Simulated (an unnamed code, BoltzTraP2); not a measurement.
# Carriers in LuGaP2 (invented, CuAu-ordered zincblende type), part 2 of 4

Aim: where do the bands of LuGaP2 (invented, CuAu-ordered zincblende type) have their extrema, how heavy are electrons and holes, and what Seebeck coefficient follows?

unnamed code; DFT PBEsol, scalar-relativistic, plane waves, PAW.

So far, gap on the ground-state mesh (eV): step 2 (a first look on a coarse mesh) 0.379; step 3 (relaxing cell and atoms, k-mesh 6×6×4) 0.281; step 4 (relaxing cell and atoms, k-mesh 10×10×6, smearing width 0.01 eV) 0.227. The relaxed cell has a = 4.014, c = 6.004 Å (conventional setting).

### Step 5. Tight relaxation

The runs that follow take small differences, which need a base closer to rest than an ordinary relaxation gives.

input.yaml

```yaml
crystal:
  lattice:
    - [4.0135744459, 0.0, 0.0]
    - [0.0, 4.0135744459, 0.0]
    - [0.0, 0.0, 6.0042149876]
  atoms:
    - { symbol: Ga, position: [0.0, 0.0, 0.0] }
    - { symbol: Lu, position: [0.5, 0.5, 0.5] }
    - { symbol: P, position: [0.0, 0.5, 0.2198174748] }
    - { symbol: P, position: [0.5, 0.0, 0.7801825252] }
kpoints:
  mp_grid: { grid: [10, 10, 6] }
hamiltonian:
  xc: pbesol
scf:
  occupations: { method: gaussian, width: 0.01 }
output:
  forces: true
  stress: true
  eigenvalues: true
  write_density: true
  write_potential: true
  elf: true
  volumetric_format: npy
relax:
  adjacent_minimum: "off"
  f_tol: 0.001
  max_steps: 60
  cell: { stress_tol: 0.01 }
```

Run with:

```sh
> dft run input.yaml --threads 2 --pin off --max-ram 5120MiB --backend cpu --events-out ev --progress --plain --runs-dir out
```

Numbers of over 12 decimals in the logs are rounded to 6 here.

Output:

```text
[...]
Crystal: 4 atoms, lattice volume = 96.721 Å³
Basis set: ecut = 420 eV, 1853 PW (Γ), exchange–correlation on 54×54×90 points (8 copies of the dense FFT grid, shifted against one another)
Bands: 29, of which v1, the nominal top of the filled ones, is band 24 counted from 1 (23 counted from 0)
Symmetry: 8 space group operations
[...]
k-points: 84 of 600 (time reversal used)
[...]
SCF iter   1: F=—  HF=-19836.953822 eV  |F-HF|=—  |Δ(HF+E_count)|=         —  Δρ=3.99e-3  dr2=2.04e-2  ethr=1.77e-3  ⟨swp⟩=7.0  Hψ=12506  notcnv=0
[...]
SCF iter   8: F=-19836.947204 eV  HF=-19836.947204 eV  |F-HF|=5.78e-8  |Δ(HF+E_count)|=   3.74e-7  Δρ=7.13e-6  dr2=4.91e-8  ethr=2.08e-10  ⟨swp⟩=15.5  Hψ=26120  notcnv=0
SCF 1 converged in 8 iterations: F = -19836.947204 eV  dr2 = 4.91e-8
[...]
relax step   1: F+E_penalty+E_count = -19836.94720382 eV  Δ(F+E_penalty+E_count) = +0.000e0 eV  max|allowed force component| = 1.825e-3 eV/Å  Δτ_max = 0.0000 Å  P = +0.001 GPa  Ω = 96.721 Å³  (8 SCF iters, dr2 threshold 1.00e-7 eV, accepted)
Crystal: 4 atoms, lattice volume = 96.727 Å³
[...]
SCF iter   7: F=-19836.947203 eV  HF=-19836.947203 eV  |F-HF|=3.64e-12  |Δ(HF+E_count)|=  1.82e-11  Δρ=1.82e-7  dr2=3.11e-11  ethr=1.00e-12  ⟨swp⟩=8.4  Hψ=16519  notcnv=0
SCF 2 converged in 7 iterations: F = -19836.947203 eV  dr2 = 3.11e-11
relax step   2: F+E_penalty+E_count = -19836.94720254 eV  Δ(F+E_penalty+E_count) = +1.278e-6 eV  max|allowed force component| = 1.039e-3 eV/Å  Δτ_max = 0.0002 Å  P = -0.005 GPa  Ω = 96.727 Å³  energy of the carried Pulay correction = -1.396e-6 eV  (7 SCF iters, dr2 threshold 2.08e-10 eV, accepted)
Crystal: 4 atoms, lattice volume = 96.722 Å³
[...]
SCF iter   6: F=-19836.947204 eV  HF=-19836.947204 eV  |F-HF|=7.28e-12  |Δ(HF+E_count)|=  7.28e-12  Δρ=9.57e-8  dr2=1.58e-11  ethr=1.00e-12  ⟨swp⟩=7.6  Hψ=15096  notcnv=0
SCF 3 converged in 6 iterations: F = -19836.947204 eV  dr2 = 1.58e-11
relax step   3: F+E_penalty+E_count = -19836.94720384 eV  Δ(F+E_penalty+E_count) = -1.301e-6 eV  max|allowed force component| = 4.296e-5 eV/Å  Δτ_max = 0.0001 Å  P = -0.001 GPa  Ω = 96.722 Å³  energy of the carried Pulay correction = -2.486e-7 eV  (6 SCF iters, dr2 threshold 6.74e-11 eV, accepted)
[...]
SCF iter   1: F=—  HF=-19836.947203 eV  |F-HF|=—  |Δ(HF+E_count)|=         —  Δρ=1.39e-6  dr2=1.16e-9  ethr=4.46e-7  ⟨swp⟩=4.0  Hψ=21952  notcnv=0
eigensolver tolerance schedule: the retry pair's looser diagonalisation over-reported the residual by 185097.27 of it (diagonalisation noise at an unbounded share of the residual, at the tolerance the schedule requests for it); recorded, not acted on — ethr = c·dr2/N_el stays at c = 1.0e-1
SCF iter   2: F=—  HF=-19836.947203 eV  |F-HF|=—  |Δ(HF+E_count)|=   6.12e-8  Δρ=1.12e-6  dr2=8.42e-10  ethr=2.41e-12  ⟨swp⟩=5.1  Hψ=10037  notcnv=0
[...]
SCF iter   6: F=-19836.947203 eV  HF=-19836.947203 eV  |F-HF|=1.09e-11  |Δ(HF+E_count)|=  3.64e-12  Δρ=3.62e-8  dr2=1.12e-12  ethr=1.00e-12  ⟨swp⟩=7.0  Hψ=16642  notcnv=0
SCF 4 converged in 6 iterations: F = -19836.947203 eV  dr2 = 1.12e-12
relax step   4: F+E_penalty+E_count = -19836.94720333 eV  Δ(F+E_penalty+E_count) = +5.086e-7 eV  max|allowed force component| = 4.369e-5 eV/Å  Δτ_max = 0.0000 Å  P = -0.001 GPa  Ω = 96.722 Å³  stress off target by 6.26e-4 GPa  SCF on the basis re-selected at this cell (its energy is not comparable with the rows above)  (6 SCF iters)
[...]
SCF converged after 6 iterations
Free energy (F): -19836.947203 eV
[...]
Internal energy: -19836.947203 eV  (E = F + TS)
E sigma→0 (E₀):  -19836.947203 eV
Fermi energy:    7.628937 eV
[...]
--- Forces (eV/Å), atoms counted from 1 ---
  atom   1  Ga     0.00000000     0.00000000    -0.00000000
  atom   2  Lu     0.00000000     0.00000000    -0.00000000
  atom   3  P     -0.00000000    -0.00000000    -0.00004369
  atom   4  P     -0.00000000    -0.00000000     0.00004369
  max |Σ_I F_I| component: 2.26e-17 eV/Å
--- Stress (GPa, compression-positive) ---
       -0.000626       0.000000       0.000000
        0.000000      -0.000626       0.000000
        0.000000       0.000000      -0.000340
  P = ⅓ Tr σ = -0.0005 GPa (-0.005 kbar)
--- Band table (eV; the first three rows and the last of 84) ---
  k-point 0: bands = [... 20 lower, 5.8798, 6.5053, 6.8827, 6.8827, 7.9956, 8.8153, 10.9116, 11.7285, ... 1 higher]
  k-point 1: bands = [... 20 lower, 5.7703, 6.2133, 7.0590, 7.0590, 8.2615, 8.9734, 11.1070, 11.7361, ... 1 higher]
  k-point 2: bands = [... 20 lower, 5.6092, 5.6602, 7.3677, 7.3677, 8.9265, 9.3835, 10.8402, 11.3122, ... 1 higher]
  k-point 83: bands = [... 20 lower, 5.4800, 5.5909, 5.5909, 5.7977, 9.5802, 9.5802, 10.2546, 11.8550, ... 1 higher]
--- Relaxed structure (3 steps of the walk, 3 accepted, 1 SCFs on fresh bases) ---
[...]
cell:  # Å, volume = 96.7216 Å³
    - [4.013553, 0.0, 0]
    - [0.0, 4.013553, 0.0]
    - [0, 0.0, 6.004345]
  atoms:
    - { symbol: Ga, position: [0, 0.0, 0] }
    - { symbol: Lu, position: [0.500000, 0.500000, 0.500000] }
    - { symbol: P, position: [0, 0.500000, 0.219795] }
    - { symbol: P, position: [0.500000, 0.0, 0.780205] }
```

Run time: 17 s. Hardware: 2 threads of AMD EPYC 9R45, shared host; peak memory 0.57 GiB.

Little changed from the start: no atom moved by 0.005 Å and no cell edge by 0.1 %.

This step gave:

```
pressure                            : -5.31e-4 GPa
direct gap on the ground-state mesh : 0.6210 eV
```

Valence density in the ac plane at fractional y = 0.000, with atoms of Ga and P within 0.2 Å of it. It is the smooth field of the valence electrons, not physical close to the nuclei.

Ten steps, logarithmic in the rise over the least value, from '_' (0 e/Å³) to '@' (41 e/Å³), each cell a mean:
```
%%**--..................==##
++--::..................::==
..........::....::::........
____....::..____..::....____
______......____........____
________..............______
________....::::......______
__________..........________
____________________________
____________________________
____________________________
____________________________
____________________________
____________________________
____________________________
____________________________
....______________________..
--::..__________________..::
##**::..______________..==**
@@%%--..____________....++%%
```
Columns run along a (4.0 Å), rows up along c (6.0 Å). Atoms in or near the plane, at fractional coordinates: Ga at (0.00, 0.00), P at (0.50, 0.78).

Electrostatic potential energy in the ac plane at fractional y = 0.000, with atoms of Ga and P within 0.2 Å of it. With pseudopotentials it is smooth inside the atoms' cores, unlike the true potential.

Values in eV, 20 rows by 14 columns, each cell a mean:
```
-15 -15 -13  -3   5   6   4   4   5   6   3  -7 -15 -15
-15 -14  -8   1   3  -1 -11 -14  -8   0   4  -1 -12 -15
 -7  -4   2   4  -3 -22 -42 -45 -36 -16   2   4  -1  -5
  5   6   7   5 -11 -38 -49 -49 -48 -31  -2   6   6   5
  9  10   9   5 -11 -40 -49 -49 -48 -32  -2   7   9  10
 11  11  10   7  -3 -24 -44 -46 -38 -18   3   8  11  11
 12  12  11   9   5  -3 -16 -19 -11  -1   7  10  11  12
 12  12  11  11   9   7   4   3   5   7  10  11  12  12
 12  12  11  11  10  10   9   9   9  10  11  11  12  12
 12  12  11  11  11  10  10  10  10  10  11  11  12  12
 12  12  11  11  11  10  10  10  10  10  11  11  12  12
 12  12  11  11  11  10  10  10  10  10  11  11  12  12
 12  12  11  11  11  10  10  10  10  11  11  11  12  12
 11  11  11  11  11  11  11  11  11  11  11  11  11  11
 10  10  11  11  11  11  11  11  11  11  11  11  11  10
  7   8   9  10  11  11  11  11  11  11  11  10   9   8
 -3   0   5   8  10  11  11  12  11  11   9   7   3  -1
-14 -12  -4   4   9  11  11  12  11  10   7   2  -8 -13
-15 -15 -12  -2   7  10  11  11  11   9   5  -5 -15 -15
-14 -15 -14  -5   6   9  10  10  10   8   3  -8 -15 -15
```
Columns run along a (4.0 Å; values clipped at the 3rd and 97th percentile), rows up along c (6.0 Å). Atoms in or near the plane, at fractional coordinates: Ga at (0.00, 0.00), P at (0.50, 0.78).

ELF in the ac plane at fractional y = 0.000, with atoms of Ga and P within 0.2 Å of it. It is the smooth field of the valence electrons, not physical close to the nuclei.

Ten even steps from '_' (0.01) to '@' (0.86), each cell a mean:
```
____::--##%%%%%%%%%%++--..__
....--++@@@@%%%%@@@@%%==::..
::::==%%@@@@==::**@@@@##--::
::--**%%@@**____::##@@%%++--
::--**##%%==______++%%##==::
..::==**##**--::==####**--..
__..--**%%%%%%%%%%%%##++::..
____::++##%%@@@@@@%%**==..__
____..--**%%@@@@%%##++--..__
______..==++####**++--..____
________..--====--::..______
____________......__________
____________________________
____________________________
......________________......
::::::..____________....::::
::::::::..__________..::::::
..::::::::..______..::::::::
____::::----::::::--::::..__
::__..::==++++++++++--::..__
```
Columns run along a (4.0 Å), rows up along c (6.0 Å). Atoms in or near the plane, at fractional coordinates: Ga at (0.00, 0.00), P at (0.50, 0.78).

### Step 6. Bands over the whole zone

Transport needs the bands over the whole zone. They are solved at fixed density on 14×14×10 points, with empty bands.

input.yaml

```yaml
crystal:
  lattice:
    - [4.0135531213, 0.0, 0.0]
    - [0.0, 4.0135531213, 0.0]
    - [0.0, 0.0, 6.0043446833]
  atoms:
    - { symbol: Ga, position: [0.0, 0.0, 0.0] }
    - { symbol: Lu, position: [0.5, 0.5, 0.5] }
    - { symbol: P, position: [0.0, 0.5, 0.2197950961] }
    - { symbol: P, position: [0.5, 0.0, 0.7802049039] }
kpoints:
  mp_grid: { grid: [10, 10, 6] }
  band_path:
    path:
      - [[0.0, 0.0, 0.0], [0.0, 0.5, 0.0], [0.5, 0.5, 0.0], [0.0, 0.0, 0.0], [0.0, 0.0, 0.5], [0.0, 0.5, 0.5], [0.5, 0.5, 0.5], [0.0, 0.0, 0.5]]
      - [[0.0, 0.5, 0.0], [0.0, 0.5, 0.5]]
      - [[0.5, 0.5, 0.0], [0.5, 0.5, 0.5]]
    npoints: 8
hamiltonian:
  xc: pbesol
scf:
  occupations: { method: gaussian, width: 0.01 }
  n_extra_bands: 10
output:
  eigenvalues: true
  boltztrap: { nscf_kmesh: [14, 14, 10] }
checkpoint:
  read: start.run
  write: ck
  compress: false
  write_wavefunctions: false
  write_every: 100000
```

Output:

```text
Warning: checkpoint.read: basis.xc_grid differs: saved 2, current 1 (points along each axis for each point of the dense box; where the key is left out runs that use forces, runs that use the stress, dielectric runs by a finite field, finite-displacement phonons, runs of phonons.displacement_patterns under a GGA or a meta-GGA, phonons by method: dfpt, dielectric runs by the response, runs on support functions, runs on [...]
[...]
Crystal: 4 atoms, lattice volume = 96.722 Å³
Basis set: ecut = 420 eV, 1853 PW (Γ)
Bands: 34, of which v1, the nominal top of the filled ones, is band 24 counted from 1 (23 counted from 0)
Symmetry: 8 space group operations
[...]
k-points: 84 of 600 (time reversal used)
[...]
SCF iter   3: F=-19836.947203 eV  HF=-19836.947203 eV  |F-HF|=9.82e-11  |Δ(HF+E_count)|=  4.66e-10  Δρ=4.62e-7  dr2=9.12e-11  ethr=1.02e-12  ⟨swp⟩=2.0  Hψ=10147  notcnv=0
SCF 1 converged in 3 iterations: F = -19836.947203 eV  dr2 = 9.12e-11
[...]
NSCF: frozen V_eff on 75 k-points
[...]
SCF converged after 3 iterations
Free energy (F): -19836.947203 eV
[...]
Internal energy: -19836.947203 eV  (E = F + TS)
E sigma→0 (E₀):  -19836.947203 eV
Fermi energy:    7.628937 eV
[...]
--- Band table (eV; the first three rows and the last of 84) ---
  k-point 0: bands = [... 20 lower, 5.8798, 6.5053, 6.8827, 6.8827, 7.9956, 8.8153, 10.9116, 11.7285, ... 6 higher]
  k-point 1: bands = [... 20 lower, 5.7703, 6.2133, 7.0590, 7.0590, 8.2615, 8.9734, 11.1070, 11.7361, ... 6 higher]
  k-point 2: bands = [... 20 lower, 5.6092, 5.6602, 7.3677, 7.3677, 8.9265, 9.3835, 10.8402, 11.3122, ... 6 higher]
  k-point 83: bands = [... 20 lower, 5.4800, 5.5909, 5.5909, 5.7977, 9.5802, 9.5802, 10.2546, 11.8550, ... 6 higher]
```

It took 12 s on 2 threads; peak memory 0.66 GiB; 24 s of CPU time.

Electronic bands along the path, in eV, zero at the Fermi level of the run; v1 is the highest filled band, c1 the lowest empty one:

| point | v4 | v3 | v2 | v1 | c1 | c2 | c3 | c4 |
| --- | --- | --- | --- | --- | --- | --- | --- | --- |
| Γ | -1.75 | -1.12 | -0.75 | -0.75 | 0.37 | 1.19 | 3.28 | 4.10 |
| halfway | -1.75 | -1.57 | -1.18 | -0.65 | 1.19 | 2.81 | 3.53 | 3.74 |
| X | -2.09 | -1.75 | -1.38 | -0.56 | 2.22 | 2.32 | 3.17 | 3.35 |
| halfway | -2.57 | -2.08 | -1.73 | -0.59 | 1.05 | 1.51 | 2.51 | 4.48 |
| M | -2.51 | -2.06 | -2.06 | -0.51 | 0.11 | 1.70 | 1.70 | 4.28 |
| halfway | -2.74 | -2.13 | -1.27 | -0.65 | 1.94 | 2.03 | 2.33 | 4.42 |
| Γ | -1.75 | -1.12 | -0.75 | -0.75 | 0.37 | 1.19 | 3.28 | 4.10 |
| halfway | -1.95 | -1.69 | -0.41 | -0.41 | 0.93 | 1.52 | 3.47 | 4.12 |
| Z | -2.08 | -2.08 | -0.11 | -0.11 | 1.98 | 2.17 | 2.67 | 2.84 |
| halfway | -1.77 | -1.40 | -0.89 | -0.30 | 1.29 | 2.72 | 3.12 | 3.16 |
| R | -1.30 | -1.27 | -1.00 | -0.65 | 1.18 | 2.50 | 3.11 | 4.21 |
| halfway | -3.04 | -1.47 | -1.44 | -1.05 | 1.77 | 2.67 | 2.68 | 3.98 |
| A | -2.15 | -2.04 | -2.04 | -1.83 | 1.95 | 1.95 | 2.63 | 4.23 |
| halfway | -2.58 | -1.86 | -1.03 | -0.60 | 1.81 | 2.25 | 2.85 | 4.59 |
| Z | -2.08 | -2.08 | -0.11 | -0.11 | 1.98 | 2.17 | 2.67 | 2.84 |
| jump to X | -2.09 | -1.75 | -1.38 | -0.56 | 2.22 | 2.32 | 3.17 | 3.35 |
| halfway | -1.55 | -1.42 | -1.33 | -0.61 | 1.62 | 2.67 | 2.86 | 3.77 |
| R | -1.30 | -1.27 | -1.00 | -0.65 | 1.18 | 2.50 | 3.11 | 4.21 |
| jump to M | -2.51 | -2.06 | -2.06 | -0.51 | 0.11 | 1.70 | 1.70 | 4.28 |
| halfway | -2.75 | -2.05 | -2.05 | -1.02 | 1.15 | 1.82 | 1.82 | 4.34 |
| A | -2.15 | -2.04 | -2.04 | -1.83 | 1.95 | 1.95 | 2.63 | 4.23 |

On this path the gap is indirect, 0.23 eV, with the valence top at Z and the conduction bottom at M. The least direct gap is 0.62 eV.

### Step 7. Curvature at the band edges

The curvature is taken from levels at small steps around each extremum, in 13 directions and at two step lengths.

input.yaml, the sections that differ from step 6:

```yaml
kpoints:
  mp_grid: { grid: [10, 10, 6] }
output:
  eigenvalues: true
  eigenstates:
    kpoints:
      - [-0.5, -0.5, 0.0]
      - [-0.494889785, -0.5, 0.0]
      - [-0.5, -0.494889785, 0.0]
      - [-0.5, -0.5, 0.007644969]
      - [-0.496386533, -0.496386533, 0.0]
      - [-0.496386533, -0.503613467, 0.0]
      - [-0.496386533, -0.5, 0.005405809]
      - [-0.496386533, -0.5, -0.005405809]
      [... 204 more points cut here ...]
# crystal, hamiltonian, scf, checkpoint: as in step 6
```

Output:

```text
[...]
Crystal: 4 atoms, lattice volume = 96.722 Å³
Basis set: ecut = 420 eV, 1853 PW (Γ)
Bands: 34, of which v1, the nominal top of the filled ones, is band 24 counted from 1 (23 counted from 0)
Symmetry: 8 space group operations
[...]
k-points: 84 of 600 (time reversal used)
[...]
SCF iter   3: F=-19836.947203 eV  HF=-19836.947203 eV  |F-HF|=9.82e-11  |Δ(HF+E_count)|=  4.66e-10  Δρ=4.62e-7  dr2=9.12e-11  ethr=1.02e-12  ⟨swp⟩=2.0  Hψ=10147  notcnv=0
SCF 1 converged in 3 iterations: F = -19836.947203 eV  dr2 = 9.12e-11
[...]
SCF converged after 3 iterations
Free energy (F): -19836.947203 eV
[...]
Internal energy: -19836.947203 eV  (E = F + TS)
E sigma→0 (E₀):  -19836.947203 eV
Fermi energy:    7.628937 eV
[...]
--- Band table (eV; the first three rows and the last of 84) ---
  k-point 0: bands = [... 20 lower, 5.8798, 6.5053, 6.8827, 6.8827, 7.9956, 8.8153, 10.9116, 11.7285, ... 6 higher]
  k-point 1: bands = [... 20 lower, 5.7703, 6.2133, 7.0590, 7.0590, 8.2615, 8.9734, 11.1070, 11.7361, ... 6 higher]
  k-point 2: bands = [... 20 lower, 5.6092, 5.6602, 7.3677, 7.3677, 8.9265, 9.3835, 10.8402, 11.3122, ... 6 higher]
  k-point 83: bands = [... 20 lower, 5.4800, 5.5909, 5.5909, 5.7977, 9.5802, 9.5802, 10.2546, 11.8550, ... 6 higher]
```

Elapsed: 12 s, on 2 threads; peak memory 0.66 GiB.

This step gave:

```
gap                             : 0.2274 eV
least direct gap at the extrema : 0.621 eV
```

Principal masses from central differences at 0.008 and 0.03 1/Å; none where several bands meet, where no mass tensor could be fitted or where the gap at the point is too small for a parabola. Band extrema:

```
      band  point    k1    k2    k3  valleys in the zone  degeneracy  E - E_VBM (eV)  direct gap there (eV)  m1 (m_e)  m2 (m_e)  m3 (m_e)  DOS mass of one valley (m_e)  conductivity mass (m_e)  non-parabolicity (1/eV)
conduction      M  -0.5  -0.5     0                    1           1          0.2274                  0.621     0.197     0.651     0.651                         0.437                    0.368                        -
conduction      Γ     0     0     0                    1           1          0.4806                  1.113     0.152     0.152     0.397                          0.21                    0.192                        -
   valence      Z     0     0  -0.5                    1           2               0                  2.095         -         -         -                             -                        -                        -
   valence      M  -0.5  -0.5     0                    1           1         -0.3936                  0.621     0.441      8.72      8.72                          3.22                      1.2                        -
```

Cartesian directions of the cell. Directional masses, by row:

```
      band  point  branch from the edge  offset from the edge (eV)  m along 100 (m_e)  m along 010 (m_e)  m along 001 (m_e)  m along 110 (m_e)  m along 101 (m_e)  m along 011 (m_e)  m along 111 (m_e)
conduction      M                     1                          0              0.651              0.651              0.197              0.651              0.302              0.302              0.368
conduction      Γ                     1                          0              0.153              0.153              0.397              0.152              0.221              0.221              0.192
   valence      Z                     1                          0               2.93               2.93              0.721               1.71               1.16               1.16               1.17
   valence      Z                     2                          0              0.347              0.347              0.721              0.379              0.468              0.468               0.45
   valence      M                     1                          0                8.6                8.6               0.44               8.64               0.84               0.84                1.2
```

The band alignment (eV, zero at the valence-band maximum):

|  | energy (eV) |
| --- | --- |
| conduction M | 0.23 |
| conduction Γ | 0.48 |
| valence Z | 0.00 |
| valence Z | 0.00 |
| valence M | -0.39 |

The refined gap is 0.227 eV, within a few meV of the value on the ground-state mesh. Spin–orbit coupling is left out, and with these heavy atoms it can move the edges and change the masses.

[end of part 2 of 4]

[Launcher and loader lines and one remark on files are left out of these logs.]

[Logs are printed without paths, hosts, clocks, repeated set-up lines and the standing remarks that a program may print on its own settings, such as how far it seeks lower states.]

[Hosts, paths, dates, database ids (printed as entryN), source tags and the programs' standing remarks are cut or masked in the printed files.]
